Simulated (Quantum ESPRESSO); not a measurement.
# Band extrema and thermoelectric coefficients of Ag3SF (invented, antiperovskite type), part 4 of 6

How do electrons and holes move in Ag3SF (invented, antiperovskite type)? Find the band edges, their curvature and the transport coefficients against doping.

Quantum ESPRESSO 7.5; DFT PBEsol, scalar-relativistic, plane waves, GBRV ultrasoft pseudopotentials.

So far, gap on the ground-state mesh (eV): step 3 (relaxing the structure) 1.63. The relaxed cell has a = 4.643 Å (conventional setting).

**5. Bands over the whole zone**

A mesh of 12×12×12 points at fixed density shows where the extrema lie and feeds the interpolation.

The input, nscf.in:

```
&control
  verbosity = 'high'
   calculation = 'nscf'
   prefix = 'x'
   outdir = './tmp'
   pseudo_dir = './pseudo'
/
&system
  nbnd = 46
   ibrav = 0
   nat = 5
   ntyp = 3
   ecutwfc = 45.0
   ecutrho = 270.0
   occupations = 'smearing'
   smearing = 'mv'
   degauss = 0.02
/
&electrons
  diago_full_acc = .true.
  diago_thr_init = 1.0d-9
   conv_thr = 1.0d-12
   mixing_beta = 0.7
   electron_maxstep = 100
/
ATOMIC_SPECIES
 F      18.9984  F.upf
 S      32.0600  S.upf
 Ag    107.8682  Ag.upf
CELL_PARAMETERS angstrom
     4.643419278    0.000000000    0.000000000
     0.000000000    4.643419278    0.000000000
     0.000000000    0.000000000    4.643419278
ATOMIC_POSITIONS crystal
 F      0.000000000   0.000000000   0.000000000
 S      0.500000000   0.500000000   0.500000000
 Ag     0.500000000   0.500000000   0.000000000
 Ag     0.500000000   0.000000000   0.500000000
 Ag     0.000000000   0.500000000   0.500000000
K_POINTS automatic
 12 12 12 0 0 0
```

The run is started by

```bash
$ OMP_NUM_THREADS=1 mpirun -n 4 pw.x -nk 4 -in nscf.in > nscf.out
```

The log of the run:

```text
[banner, memory and clock lines left out]
Program PWSCF v.7.5

     Atomic positions and unit cell read from directory:
     ./tmp/x.save/

     Message from routine setup:
     using ibrav=0 with symmetry is DISCOURAGED, use correct ibrav instead

     G-vector sticks info

     bravais-lattice index     =            0
     lattice parameter (alat)  =       8.7748  a.u.
     unit-cell volume          =     675.6321 (a.u.)^3
     number of atoms/cell      =            5
     number of atomic types    =            3
     number of electrons       =        70.00
     number of Kohn-Sham states=           46
     kinetic-energy cutoff     =      45.0000  Ry
     charge density cutoff     =     270.0000  Ry
     Exchange-correlation= SLA  PW   PSX  PSC
                           (   1   4  10   8   0   0   0)

     celldm(1)=   8.774791  celldm(2)=   0.000000  celldm(3)=   0.000000
     celldm(4)=   0.000000  celldm(5)=   0.000000  celldm(6)=   0.000000

     crystal axes: (cart. coord. in units of alat)
               a(1) = (   1.000000   0.000000   0.000000 )
               a(2) = (   0.000000   1.000000   0.000000 )
               a(3) = (   0.000000   0.000000   1.000000 )

     reciprocal axes: (cart. coord. in units 2 pi/alat)
               b(1) = (  1.000000  0.000000  0.000000 )
               b(2) = (  0.000000  1.000000  0.000000 )
               b(3) = (  0.000000  0.000000  1.000000 )

     PseudoPot. # 1 for F  read from file:
     ./pseudo/F.upf
     Pseudo is Ultrasoft, Zval =  7.0
     Using radial grid of  799 points,  4 beta functions with:
                l(1) =   0
                l(2) =   0
                l(3) =   1
                l(4) =   1
     Q(r) pseudized with  8 coefficients,  rinner =    0.950   0.950   0.950

     PseudoPot. # 2 for S  read from file:
     ./pseudo/S.upf
     Pseudo is Ultrasoft + core correction, Zval =  6.0
     Using radial grid of  907 points,  6 beta functions with:
                l(1) =   0
                l(2) =   0
                l(3) =   1
                l(4) =   1
                l(5) =   2
                l(6) =   2
     Q(r) pseudized with  8 coefficients,  rinner =    1.300   1.300   1.300
                                                       1.300   1.300

     PseudoPot. # 3 for Ag read from file:
     ./pseudo/Ag.upf
     Pseudo is Ultrasoft + core correction, Zval = 19.0
     Using radial grid of  887 points,  6 beta functions with:
                l(1) =   0
                l(2) =   0
                l(3) =   1
                l(4) =   1
                l(5) =   2
                l(6) =   2
     Q(r) pseudized with  6 coefficients,  rinner =    1.300   1.300   1.300
                                                       1.300   1.300

     atomic species   valence    mass     pseudopotential
     F                 7.00    18.99840     F ( 1.00)
     S                 6.00    32.06000     S ( 1.00)
     Ag               19.00   107.86820     Ag( 1.00)

     48 Sym. Ops., with inversion, found

   Cartesian axes

     site n.     atom                  positions (alat units)
         1        F      tau(   1) = (   0.0000000   0.0000000   0.0000000  )
         2        S      tau(   2) = (   0.5000000   0.5000000   0.5000000  )
         3        Ag     tau(   3) = (   0.5000000   0.5000000   0.0000000  )
         4        Ag     tau(   4) = (   0.5000000   0.0000000   0.5000000  )
         5        Ag     tau(   5) = (   0.0000000   0.5000000   0.5000000  )

   Crystallographic axes

     site n.     atom                  positions (cryst. coord.)
         1        F      tau(   1) = (  0.0000000  0.0000000  0.0000000  )
         2        S      tau(   2) = (  0.5000000  0.5000000  0.5000000  )
         3        Ag     tau(   3) = (  0.5000000  0.5000000  0.0000000  )
         4        Ag     tau(   4) = (  0.5000000  0.0000000  0.5000000  )
         5        Ag     tau(   5) = (  0.0000000  0.5000000  0.5000000  )

     number of k points=    84  Marzari-Vanderbilt smearing, width (Ry)=  0.0200
                       cart. coord. in units 2pi/alat
        k(    1) = (   0.0000000   0.0000000   0.0000000), wk =   0.0011574
        k(    2) = (   0.0000000   0.0000000   0.0833333), wk =   0.0069444
        k(    3) = (   0.0000000   0.0000000   0.1666667), wk =   0.0069444
        k(    4) = (   0.0000000   0.0000000   0.2500000), wk =   0.0069444
        k(    5) = (   0.0000000   0.0000000   0.3333333), wk =   0.0069444
        k(    6) = (   0.0000000   0.0000000   0.4166667), wk =   0.0069444
        [...]

                       cryst. coord.
        k(    1) = (   0.0000000   0.0000000   0.0000000), wk =   0.0011574
        k(    2) = (   0.0000000   0.0000000   0.0833333), wk =   0.0069444
        k(    3) = (   0.0000000   0.0000000   0.1666667), wk =   0.0069444
        k(    4) = (   0.0000000   0.0000000   0.2500000), wk =   0.0069444
        k(    5) = (   0.0000000   0.0000000   0.3333333), wk =   0.0069444
        k(    6) = (   0.0000000   0.0000000   0.4166667), wk =   0.0069444
        [...]

     Dense  grid:    50685 G-vectors     FFT dimensions: (  45,  45,  45)

     Smooth grid:    27609 G-vectors     FFT dimensions: (  40,  40,  40)

     Dynamical RAM for                 wfc:       2.42 MB

     Dynamical RAM for     wfc (w. buffer):       2.42 MB

     Dynamical RAM for           str. fact:       2.32 MB

     Dynamical RAM for           local pot:       0.00 MB

     Dynamical RAM for          nlocal pot:       4.20 MB

     Dynamical RAM for                qrad:       3.96 MB

     Dynamical RAM for          rho,v,vnew:       4.41 MB

     Dynamical RAM for           G-vectors:       3.11 MB

     Dynamical RAM for          h,s,v(r/c):       0.39 MB

     Dynamical RAM for          <psi|beta>:       0.06 MB

     Dynamical RAM for                 psi:       4.83 MB

     Dynamical RAM for                hpsi:       4.83 MB

     Dynamical RAM for                spsi:       4.83 MB

     Dynamical RAM for      wfcinit/wfcrot:       4.88 MB

     Dynamical RAM for           addusdens:      37.12 MB

     The potential is recalculated from file :
     ./tmp/x.save/charge-density

     Starting wfcs are   47 randomized atomic wfcs

     Band Structure Calculation
     Davidson diagonalization with overlap

     Computing kpt #:     1  of    21 on this pool

     Computing kpt #:     2  of    21 on this pool

     Computing kpt #:     3  of    21 on this pool

     Computing kpt #:     4  of    21 on this pool

     Computing kpt #:     5  of    21 on this pool

     Computing kpt #:     6  of    21 on this pool

     Computing kpt #:     7  of    21 on this pool

     Computing kpt #:     8  of    21 on this pool

     Computing kpt #:     9  of    21 on this pool

     Computing kpt #:    10  of    21 on this pool

     Computing kpt #:    11  of    21 on this pool

     Computing kpt #:    12  of    21 on this pool

     Computing kpt #:    13  of    21 on this pool

     Computing kpt #:    14  of    21 on this pool

     Computing kpt #:    15  of    21 on this pool

     Computing kpt #:    16  of    21 on this pool

     Computing kpt #:    17  of    21 on this pool

     Computing kpt #:    18  of    21 on this pool

     Computing kpt #:    19  of    21 on this pool

     Computing kpt #:    20  of    21 on this pool

     Computing kpt #:    21  of    21 on this pool

     ethr =  1.00E-09,  avg # of iterations = 31.8

     End of band structure calculation

          k = 0.0000 0.0000 0.0000 (  3407 PWs)   bands (ev):

   -82.5468 -82.5443 -82.5443 -46.2637 -46.2637 -46.2637 -45.9789 -45.9789
   -45.9789 -45.9766 -45.9766 -45.9766 -10.9273  -6.2963   3.8470   3.8470
     3.8470   4.3383   4.3383   4.3383   4.5146   4.5146   4.7661   4.7661
     5.0517   5.4166   5.4166   5.4166   5.6761   5.6761   5.6761   5.8580
     7.3088   7.3088   7.3088   9.7714  11.8813  11.8813  15.9186  15.9186
    15.9186  18.1026  18.1026  18.1026  19.5420  19.5420

          k = 0.0000 0.0000 0.0833 (  3435 PWs)   bands (ev):

   -82.5468 -82.5443 -82.5443 -46.2638 -46.2637 -46.2637 -45.9791 -45.9790
   -45.9790 -45.9768 -45.9767 -45.9767 -10.9270  -6.2750   3.7360   3.7806
     3.7806   3.8507   4.3711   4.3711   4.5156   4.7668   4.7841   4.9544
     5.1310   5.4121   5.4143   5.4143   5.6761   5.7296   5.7296   5.8444
     7.3102   7.3196   7.3196   9.8884  11.8978  11.9132  15.8927  15.8927
    15.9188  17.7944  17.7946  17.7946  19.5469  19.9255

          k = 0.0000 0.0000 0.1667 (  3451 PWs)   bands (ev):

   -82.5467 -82.5444 -82.5443 -46.2639 -46.2637 -46.2637 -45.9793 -45.9789
   -45.9789 -45.9769 -45.9769 -45.9768 -10.9261  -6.2156   3.0408   3.6391
     3.6391   3.8609   4.4250   4.4250   4.5181   4.7607   4.8360   5.0478
     5.3998   5.4034   5.4034   5.5141   5.6761   5.8047   5.8786   5.8786
     7.3135   7.3483   7.3483  10.1648  11.9456  12.0555  15.8040  15.8040
    15.9458  17.1568  17.2894  17.2894  19.5608  20.6708

          k = 0.0000 0.0000 0.2500 (  3459 PWs)   bands (ev):

   -82.5465 -82.5446 -82.5443 -46.2639 -46.2637 -46.2637 -45.9794 -45.9788
   -45.9788 -45.9772 -45.9772 -45.9768 -10.9249  -6.1312   2.4087   3.4912
     3.4912   3.8751   4.4625   4.4625   4.5213   4.7384   4.9159   5.1129
     5.3827   5.3851   5.3851   5.6762   5.7418   5.8008   6.0819   6.0819
     7.3163   7.3858   7.3858  10.4127  12.0190  12.4036  15.6310  15.6310
    16.0745  16.5004  16.8916  16.8916  19.5809  21.4963

     [... levels at further points cut ...]
          k =-0.5000-0.5000-0.5000 (  3448 PWs)   bands (ev):

   -82.5451 -82.5451 -82.5451 -46.2879 -46.2518 -46.2518 -45.9876 -45.9876
   -45.9876 -45.9689 -45.9689 -45.9689 -10.9180  -5.1388   0.9886   0.9886
     0.9886   4.7557   4.7557   4.7557   4.7749   4.7749   4.7749   4.8283
     5.5760   5.5760   5.7221   5.7221   5.7221   6.9000   6.9000   6.9000
     8.1135   8.1135   8.1135  11.4747  11.4747  11.4747  15.9645  15.9645
    15.9645  16.9818  17.2399  17.2399  18.4252  20.1764

     the Fermi energy is     9.2514 ev
     (compare with:     9.2201 eV, computed in scf)

     XML data file, pseudopotentials, collected wavefunctions
```

Run time: 20 s. Hardware: 4 MPI ranks of AMD EPYC 9R14 (Zen 4), shared host; peak memory 0.1 GiB; 79 s of CPU time.

Numbers from this step:

```
gap on the band mesh : 1.626 eV
```

(Continued in part 5 of 6.)

[Launcher and loader lines and one remark on files are left out of these logs.]

[Logs are printed without paths, hosts, clocks, repeated set-up lines and the standing remarks that a program may print on its own settings, such as how far it seeks lower states.]

[Hosts, paths, dates, database ids (printed as entryN), source tags and the programs' standing remarks are cut or masked in the printed files.]
